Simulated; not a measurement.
# One crystal, many levels of theory: ZrS2 (1T monolayer)

Aim: the gap of ZrS2 (1T monolayer) at several levels of theory on one structure, with the time that each takes.

Method: density functionals, hybrids and G0W0, plane waves, PAW.

**1. Set-up**

The cell holds 3 atoms: 1 Zr and 2 S. Cell: a = 3.611 Å, b = 3.611 Å, c = 28.900 Å, α = 90.0°, β = 90.0°, γ = 120.0°. Vacuum lies along c.

The structure was relaxed with LDA. The runs that relaxed it are not among those shown. The default PAW set here is soft_2. Its files were made with PBE. The Coulomb interaction is cut off across the vacuum.

**2. LDA on the 6×6×1 mesh**

Levels along a band path, at the cheap level, show where the edges lie and whether the meshes to come will hold them.

This step: DFT, LDA, plane waves, PAW.

Input file input.yaml:

```yaml
crystal:
  lattice:
    - [3.6110148621, 0.0, 0.0]
    - [-1.8055074311, 3.127230604, 0.0]
    - [0.0, 0.0, 28.9]
  atoms:
    - { symbol: Zr, position: [0.0, 0.0, 0.5] }
    - { symbol: S, position: [0.3333333333, 0.6666666667, 0.5497185751] }
    - { symbol: S, position: [0.6666666667, 0.3333333333, 0.4502814249] }
  periodic: [true, true, false]
kpoints:
  mp_grid: { grid: [6, 6, 1] }
  band_path:
    path:
      - [0, 0, 0]
      - [0.5, 0, 0]
      - [0.3333333333333, 0.3333333333333, 0]
      - [0, 0, 0]
    npoints: 10
hamiltonian:
  xc: lda
scf:
  occupations: { method: fermi_dirac, width: 0.02 }
  n_extra_bands: 5
output:
  eigenvalues: true
  forces: true
  stress: true
  write_density: true
  write_potential: true
  elf: true
  volumetric_format: npy
```

Started as:

```
$ dft run input.yaml --threads 3 --pin off --max-ram 92160MiB --backend cuda --events-out ev --progress --plain --runs-dir out --devices 1 --max-vram 13GiB
```

Numbers of over 12 decimals in the logs are rounded to 6 here.

Output:

```text
scf.n_extra_bands = 5 over 12 filled bands (N_el = 24.0): the run solves 17 bands
GPUs: using 1 of 1 available (devices: 1).
Engine: dft, x86_64-unknown-linux-gnu
Pseudopotentials: kind: paw
Pseudopotential: Zr, paw, valence charge 12, recommended cutoff 420 eV (normal), Zr.paw
Pseudopotential: S, paw, valence charge 6, recommended cutoff 420 eV (normal), S.paw
Functional definition: SPW92
  exchange = slater_x
  correlation = pw_c
device memory: the entry about to start is reckoned to put 3.0 GiB on a device that reports 69.4 GiB free (of which the cap on the GPU budget leaves the run 13.0 GiB)
GPU FFT provider: cuFFT
GPU libraries: cuBLAS 13.8.2, cuFFT 12.4.0, cuSOLVER 12.3.4
Crystal: 3 atoms, lattice volume = 326.353 Å³
Basis set: ecut = 420 eV, 6301 PW (Γ)
Bands: 17, of which v1, the nominal top of the filled ones, is band 12 counted from 1 (11 counted from 0)
Symmetry: 12 space group operations
Space group: P-3m1 (ITA 164), of the structure as read, at distance tolerance 6.9e-5 Å
k-points: 7 of 36
Non-local potential: Zr, projectors of the file, l = 0: 3, l = 1: 2, l = 2: 2, l = 3: 2
Non-local potential: S, projectors of the file, l = 0: 2, l = 1: 2, l = 2: 2
PAW form: soft (Blöchl's): semilocal exchange-correlation on the pseudo side does not see the compensation charge
PAW frozen core: Zr, regenerated for the run's functional, and the local potential with it (the file was generated under x = pbe(κ = 0.804, μ = 0.219515), c = pbe(β = 0.066725))
PAW frozen core: S, regenerated for the run's functional, and the local potential with it (the file was generated under x = pbe(κ = 0.804, μ = 0.219515), c = pbe(β = 0.066725))
PAW one-centre angular grid: Zr, 590 points (default); XC on 64 Gauss nodes
PAW one-centre angular grid: S, 110 points (default); XC on 64 Gauss nodes
Initial density: superposition of atomic densities (neutral atoms: chi_scale 0, normalization atom), corrected by the library's trained network
Initial wavefunctions: pseudopotential atomic-orbital guess
GPU buffer pool allocated for 125000 grid points (all kernels)
GPU transforms: local potential and band sums: pruned to the plane-wave sphere, on 25×25×200
Functional: x = slater, c = lda
SCF iter   1: F=—  HF=-5821.122237 eV  |F-HF|=—  |Δ(HF+E_count)|=         —  Δρ=2.91e-3  dr2=3.83e-2  ethr=1.77e-3  ⟨swp⟩=12.3  Hψ=1072  notcnv=0
preconditioner: auto → none  [insulator: Δε(μ)=0.898 eV  Ē_g=8.278 eV  σ=0.020 eV  W_gap=1.00  n_scr=16 (ndim 8)  ℏωp=8.2 eV  f_vac=0.767  D(μ)=0.00/eV (n_scr^D=0)  ε∞_Penn≈2.0]
SCF iter   2: F=—  HF=-5821.123552 eV  |F-HF|=—  |Δ(HF+E_count)|=   1.31e-3  Δρ=2.19e-3  dr2=4.31e-2  ethr=1.60e-4  ⟨swp⟩=4.7  Hψ=365  notcnv=0  defer=6
SCF iter   3: F=—  HF=-5821.115464 eV  |F-HF|=—  |Δ(HF+E_count)|=   8.09e-3  Δρ=9.14e-4  dr2=3.40e-3  ethr=1.60e-4  ⟨swp⟩=3.1  Hψ=201  notcnv=0  defer=6
SCF iter   4: F=—  HF=-5821.115145 eV  |F-HF|=—  |Δ(HF+E_count)|=   3.19e-4  Δρ=2.81e-4  dr2=2.20e-4  ethr=1.42e-5  ⟨swp⟩=3.1  Hψ=228  notcnv=0  defer=6
SCF iter   5: F=—  HF=-5821.115199 eV  |F-HF|=—  |Δ(HF+E_count)|=   5.40e-5  Δρ=4.32e-5  dr2=4.66e-6  ethr=9.17e-7  ⟨swp⟩=3.7  Hψ=233  notcnv=0  defer=6
SCF iter   6: F=—  HF=-5821.115101 eV  |F-HF|=—  |Δ(HF+E_count)|=   9.81e-5  Δρ=1.32e-5  dr2=5.93e-7  ethr=1.94e-8  ⟨swp⟩=3.3  Hψ=261  notcnv=0  defer=6
SCF iter   7: F=-5821.115101 eV  HF=-5821.115101 eV  |F-HF|=2.75e-8  |Δ(HF+E_count)|=   1.05e-7  Δρ=5.28e-6  dr2=7.79e-8  ethr=4.17e-10  ⟨swp⟩=21.0  Hψ=1290  notcnv=0
SCF 1 converged in 7 iterations: F = -5821.115101 eV  dr2 = 7.79e-8
[...]
device memory: the entry about to start is reckoned to put 1.8 GiB on a device that reports 54.4 GiB free (of which the cap on the GPU budget leaves the run 13.0 GiB)
NSCF: frozen V_eff on 31 k-points, pencils in batches of 32, up to order 76
WARN: The output density's exchange-correlation potential varies sharply where the density is thin. Do not read a vacuum level from v_tot or v_xc, or from such a field of the output density. On a cell that repeats whose density bears no net charge and no dipole along the vacuum's axis use v_es (v_loc + v_h of the components); under efield.dipole_correction with no amplitude use v_es + v_field, which holds any externa [...]
SCF converged after 7 iterations
Free energy (F): -5821.115101 eV
Harris-Foulkes:  -5821.115101 eV  (|F-HF|=2.75e-8)
Internal energy: -5821.115101 eV  (E = F + TS)
E sigma→0 (E₀):  -5821.115101 eV
Fermi energy:    -6.016819 eV
--- Per-component energies (eV) ---
  E_band       = -487.947303
  E_kinetic    = 549.603035
  E_local      = -28193.011477  (includes V_loc(G=0)·N_el)
  E_nonlocal   = 140.913891
  E_hartree    = 13737.862206
  E_xc         = -354.138453
  E_vxc        = -367.506785  (∫ρ·V_xc dr)
  E_paw        = -3986.162272  (= ΣΔE_a)
  E_vpaw       = -93.685362  (= ΣTr[D̂ρ^β])
  E_aug_tail   = 0.000024  (compensation charges beyond the density's cutoff)
  E_ewald      = 12283.141148
  E_core_change = 0.676796  (= ΣΔE_core)
  E_smearing   = -0.000000  (= −TS)
  E_closure    = -0.000000  (closes the sum)
  Σ components = -5821.115101   (vs F -5821.115101, Δ=0.00e0)
--- Forces (eV/Å), atoms counted from 1 ---
  atom   1  Zr     0.00000000    -0.00000000     0.00000000
  atom   2  S      0.00000000    -0.00000000     0.00369635
  atom   3  S     -0.00000000     0.00000000    -0.00369635
  max |Σ_I F_I| component: 1.85e-17 eV/Å
--- 2D stress c σ (N/m, compression-positive) ---
        0.003245       0.000000       0.000000
        0.000000       0.003245       0.000000
        0.000000       0.000000       0.000000
  P = ½ c Tr σ = 0.0032 N/m
--- Band table (eV; the first three rows and the last of 7) ---
  k-point 0: bands = [... 8 lower, -9.2768, -7.4842, -6.5020, -6.5020, -4.9455, -4.9455, -3.9809, -1.1378, ... 1 higher]
  k-point 1: bands = [... 8 lower, -9.1128, -8.0127, -7.1333, -7.0018, -4.9318, -4.1392, -3.5948, -1.9959, ... 1 higher]
  k-point 2: bands = [... 8 lower, -9.0466, -8.9848, -7.5146, -7.3625, -5.3419, -3.3537, -3.0348, -1.2392, ... 1 higher]
  k-point 6: bands = [... 8 lower, -9.7817, -8.4244, -8.4244, -8.1578, -4.1753, -3.3453, -3.3453, -1.0851, ... 1 higher]
```

Elapsed: 11 s, on 1 × NVIDIA H100 80GB HBM3 (shared by 6 runs) with 3 threads of AMD EPYC 7R13 (Zen 3), shared host; peak memory 0.95 GiB; 5.3 s of CPU time.

This step gave:

* filled bands: 12
* gap: 0.9785 eV
* valence top at: Γ
* conduction bottom at: M
* least direct gap: 1.556 eV
* cell height: 28.90 Å
* thickness between outer atoms: 2.874 Å
* ionisation potential (top face): 6.502 eV
* electron affinity (top face): 5.524 eV

The gap is indirect, with the least direct gap 0.58 eV higher.

**3. LDA+SOC on the 9×9×1 mesh**

The many-body steps leave out spin-orbit coupling, so its effect is taken from a two-component run, with twice the bands.

This step: DFT, LDA with spin-orbit coupling, plane waves, PAW.

input.yaml: that of step 2 with these lines changed.

```diff
@@ -11,3 +11,3 @@
 kpoints:
-  mp_grid: { grid: [6, 6, 1] }
+  mp_grid: { grid: [9, 9, 1] }
   band_path:
@@ -23,3 +23,6 @@
   occupations: { method: fermi_dirac, width: 0.02 }
-  n_extra_bands: 5
+  n_extra_bands: 10
+magnetization:
+  noncollinear: true
+  spin_orbit: true
 output:
```

Output:

```text
[...]
GPUs: using 1 of 1 available (devices: 1).
[...]
non-collinear run that drives no moment, with spin-orbit: no starting moment large enough to seed its density (crystal.atoms[].spin), no starting occupations that ask for one, no magnetisation constraint and no magnetic field, so the semilocal B_xc is pinned to zero
[...]
GPU FFT provider: cuFFT
GPU libraries: cuBLAS 13.8.2, cuFFT 12.4.0, cuSOLVER 12.3.4
Crystal: 3 atoms, lattice volume = 326.353 Å³
Basis set: ecut = 420 eV, 6301 PW (Γ)
Bands: 34, of which v1, the nominal top of the filled ones, is band 24 counted from 1 (23 counted from 0)
Symmetry: 12 space group operations + 12 with time reversal
[...]
k-points: 12 of 81
Projection manifold: j_resolved (fully-relativistic pseudo-atomic orbitals)
[...]
Fermi energy:    -5.996960 eV
[...]
--- Forces (eV/Å), atoms counted from 1 ---
  atom   1  Zr     0.00000000    -0.00000000     0.00000000
  atom   2  S      0.00000000    -0.00000000     0.01495437
  atom   3  S     -0.00000000     0.00000000    -0.01495437
  max |Σ_I F_I| component: 4.63e-18 eV/Å
--- 2D stress c σ (N/m, compression-positive) ---
       -0.092479       0.000000       0.000000
       -0.000000      -0.092479      -0.000000
        0.000000       0.000000       0.000000
  P = ½ c Tr σ = -0.0925 N/m
--- Band table (eV; the first three rows and the last of 12) ---
  k-point 0: bands = [... 20 lower, -6.5498, -6.5498, -6.4623, -6.4623, -4.9428, -4.9428, -4.9379, -4.9379, ... 6 higher]
  k-point 1: bands = [... 20 lower, -7.1727, -7.1727, -6.8661, -6.8661, -4.8551, -4.8551, -4.4919, -4.4919, ... 6 higher]
  k-point 2: bands = [... 20 lower, -7.3519, -7.3519, -6.9670, -6.9670, -5.0645, -5.0645, -3.8116, -3.8116, ... 6 higher]
  k-point 11: bands = [... 20 lower, -8.4246, -8.4246, -8.1608, -8.1608, -4.1698, -4.1698, -3.3733, -3.3733, ... 6 higher]
[key lines of the parts left out:]
SCF converged after 9 iterations
Magnetization: |M| = 0.0000 μB,  M = (+0.0000, +0.0000, +0.0000) μB
Free energy (F): -5821.962580 eV
```

Elapsed: 13 s, on 1 × NVIDIA H100 80GB HBM3 (shared by 6 runs) with 3 threads; peak memory 1.3 GiB.

Numbers from this step:

```yaml
filled_bands: 24
gap: 0.9426 eV
valence_top_at: Γ
conduction_bottom_at: M
least_direct_gap: 1.519 eV
cell_height: 28.90 Å
thickness_between_outer_atoms: 2.874 Å
ionisation_potential_top_face: 6.462 eV
electron_affinity_top_face: 5.520 eV
```

The gap stands −0.04 eV against LDA.

**4. r2SCAN on the 9×9×1 mesh**

The meta-GGA depends on the orbitals through the kinetic-energy density, which usually opens the gap somewhat.

This step: DFT, r2SCAN, plane waves, PAW.

Input file input.yaml:

```yaml
crystal:
  lattice:
    - [3.6110148621, 0.0, 0.0]
    - [-1.8055074311, 3.127230604, 0.0]
    - [0.0, 0.0, 28.9]
  atoms:
    - { symbol: Zr, position: [0.0, 0.0, 0.5] }
    - { symbol: S, position: [0.3333333333, 0.6666666667, 0.5497185751] }
    - { symbol: S, position: [0.6666666667, 0.3333333333, 0.4502814249] }
  periodic: [true, true, false]
kpoints:
  mp_grid: { grid: [9, 9, 1] }
  band_path:
    path: [[0.0, 0.0, 0.0], [0.5, 0.0, 0.0], [0.3333333333, 0.3333333333, 0.0]]
    npoints: 1
hamiltonian:
  xc: r2scan
scf:
  occupations: { method: fixed }
  n_extra_bands: 5
output:
  eigenvalues: true
  forces: true
  stress: true
```

Output:

```text
[...]
GPUs: using 1 of 1 available (devices: 1).
[...]
GPU FFT provider: cuFFT
GPU libraries: cuBLAS 13.8.2, cuFFT 12.4.0, cuSOLVER 12.3.4
Crystal: 3 atoms, lattice volume = 326.353 Å³
Basis set: ecut = 500 eV, 8361 PW (Γ), exchange–correlation on 108×108×864 points (64 copies of the dense FFT grid, shifted against one another)
[...]
k-point 0: bands = [... 8 lower, -9.5258, -7.6223, -6.6742, -6.6742, -4.6606, -4.6606, -3.6201, -0.9007, ... 1 higher]
  k-point 1: bands = [... 8 lower, -9.4477, -7.4663, -7.3148, -7.0091, -4.5772, -4.2289, -3.4574, -1.4200, ... 1 higher]
  k-point 2: bands = [... 8 lower, -9.2926, -8.7963, -7.4855, -7.1190, -4.7640, -3.5211, -3.0605, -1.6464, ... 1 higher]
  k-point 11: bands = [... 8 lower, -9.9275, -8.6248, -8.6248, -8.3278, -3.8314, -3.0238, -3.0238, -0.8044, ... 1 higher]
[key lines of the parts left out:]
SCF converged after 7 iterations
Free energy (F): -6011.941106 eV
Fermi energy:    -6.674200 eV
P = ½ c Tr σ = 3.4399 N/m
```

It took 12 s on 1 × NVIDIA H100 80GB HBM3 (shared by 6 runs) with 3 threads; peak memory 1.4 GiB.

Numbers from this step:

```
gap                             : 1.429 eV
valence top at                  : Γ
conduction bottom at            : M
least direct gap                : 2.014 eV
ionisation potential (top face) : 6.674 eV
electron affinity (top face)    : 5.245 eV
```

The gap stands +0.45 eV against LDA.

**5. HSE06 on the 6×6×1 mesh**

HSE06 mixes in a quarter of exact exchange at short range. Exchange couples all pairs of k points, which makes a full band path dear, so levels are read on the mesh and at chosen points.

This step: DFT, HSE06, plane waves, PAW.

input.yaml: that of step 4 with these lines changed.

```diff
@@ -11,3 +11,3 @@
 kpoints:
-  mp_grid: { grid: [9, 9, 1] }
+  mp_grid: { grid: [6, 6, 1] }
   band_path:
@@ -16,3 +16,3 @@
 hamiltonian:
-  xc: r2scan
+  xc: hse06
 scf:
@@ -20,5 +20,4 @@
   n_extra_bands: 5
+  convergence: { dr2_threshold: 1.0e-10 }
 output:
   eigenvalues: true
-  forces: true
-  stress: true
```

Output:

```text
[...]
GPUs: using 1 of 1 available (devices: 1).
[...]
davidson cushion auto → on  (no smearing: the cushion is to keep the highest requested band from converging to the state above it; pin scf.eigensolver.cushion to override)
[...]
GPU FFT provider: cuFFT
GPU libraries: cuBLAS 13.8.2, cuFFT 12.4.0, cuSOLVER 12.3.4
Crystal: 3 atoms, lattice volume = 326.353 Å³
Basis set: ecut = 420 eV, 6301 PW (Γ)
[...]
k-point 0: bands = [... 8 lower, -10.0417, -7.9970, -6.9833, -6.9833, -4.4033, -4.4033, -3.3280, -0.5487, ... 1 higher]
  k-point 1: bands = [... 8 lower, -9.8733, -8.5563, -7.6121, -7.5102, -4.4182, -3.5622, -2.9452, -1.4339, ... 1 higher]
  k-point 2: bands = [... 8 lower, -9.7374, -9.7334, -8.0925, -7.9181, -4.8689, -2.6548, -2.3153, -0.6289, ... 1 higher]
  k-point 6: bands = [... 8 lower, -10.5661, -9.1023, -9.1023, -8.8398, -3.5369, -2.6723, -2.6723, -0.4601, ... 1 higher]
  the weakly bound empty levels are not read free of the cell's end (exact_exchange)
[key lines of the parts left out:]
Free energy (F): -5996.266950 eV
Fermi energy:    -6.983277 eV
```

Run time: 22 s. Hardware: 1 × NVIDIA H100 80GB HBM3 (shared by 6 runs) with 3 threads; peak memory 1.5 GiB.

This step gave:

| Property | Result |
| --- | --- |
| gap | 1.903 eV |
| valence top at | Γ |
| conduction bottom at | M |
| least direct gap | 2.580 eV |
| ionisation potential (top face) | 6.983 eV |
| electron affinity (top face) | 5.081 eV |

The gap stands +0.92 eV against LDA.

**6. PBE0 on the 6×6×1 mesh**

PBE0 keeps its quarter of exact exchange at all distances, which suits crystals with ε∞ near 4 best.

This step: DFT, PBE0, plane waves, PAW.

input.yaml: that of step 5 with these lines changed.

```diff
@@ -16,3 +16,3 @@
 hamiltonian:
-  xc: hse06
+  xc: pbe0
 scf:
@@ -20,3 +20,2 @@
   n_extra_bands: 5
-  convergence: { dr2_threshold: 1.0e-10 }
 output:
```

Output:

```text
[...]
GPUs: using 1 of 1 available (devices: 1).
[...]
GPU FFT provider: cuFFT
GPU libraries: cuBLAS 13.8.2, cuFFT 12.4.0, cuSOLVER 12.3.4
Crystal: 3 atoms, lattice volume = 326.353 Å³
Basis set: ecut = 420 eV, 6301 PW (Γ)
Bands: 17, of which v1, the nominal top of the filled ones, is band 12 counted from 1 (11 counted from 0)
Symmetry: 12 space group operations
[...]
k-points: 7 of 36
[...]
k-point 0: bands = [... 8 lower, -10.4533, -8.3816, -7.3257, -7.3257, -4.0659, -4.0659, -2.9665, -0.2952, ... 1 higher]
  k-point 1: bands = [... 8 lower, -10.2811, -8.9386, -7.9713, -7.8833, -4.0746, -3.2033, -2.5776, -1.0859, ... 1 higher]
  k-point 2: bands = [... 8 lower, -10.1461, -10.1403, -8.4637, -8.2970, -4.5278, -2.2862, -1.9435, -0.2718, ... 1 higher]
  k-point 6: bands = [... 8 lower, -10.9894, -9.4992, -9.4992, -9.2374, -3.1794, -2.2990, -2.2990, -0.0931, ... 1 higher]
  the weakly bound empty levels are not read free of the cell's end (exact_exchange)
[key lines of the parts left out:]
Free energy (F): -5996.369269 eV
Fermi energy:    -7.325703 eV
```

The job ended after 18 s (1 × NVIDIA H100 80GB HBM3 (shared by 6 runs) with 3 threads; peak memory 1.5 GiB; 17 s of CPU time).

This step gave:

```yaml
gap: 2.583 eV
valence_top_at: Γ
conduction_bottom_at: M
least_direct_gap: 3.260 eV
ionisation_potential_top_face: 7.326 eV
electron_affinity_top_face: 4.742 eV
```

The gap stands +1.61 eV against LDA.

(Part 1 of 2 ends here.)

[Paths, hosts, dates, memory and timing lines, banners, echoed tables and standing remarks are left out of the program output.]

[Logs are printed without paths, hosts, clocks, repeated set-up lines and the standing remarks that a program may print on its own settings, such as how far it seeks lower states.]

[Runs of the session that timed out or met a known fault of the program may be left out.]

[Cells called generated may have been cut or substituted from an entry of the Crystallography Open Database or the Materials Project.]

[Hosts, paths, dates, database ids (printed as entryN), source tags and the programs' standing remarks are cut or masked in the printed files.]
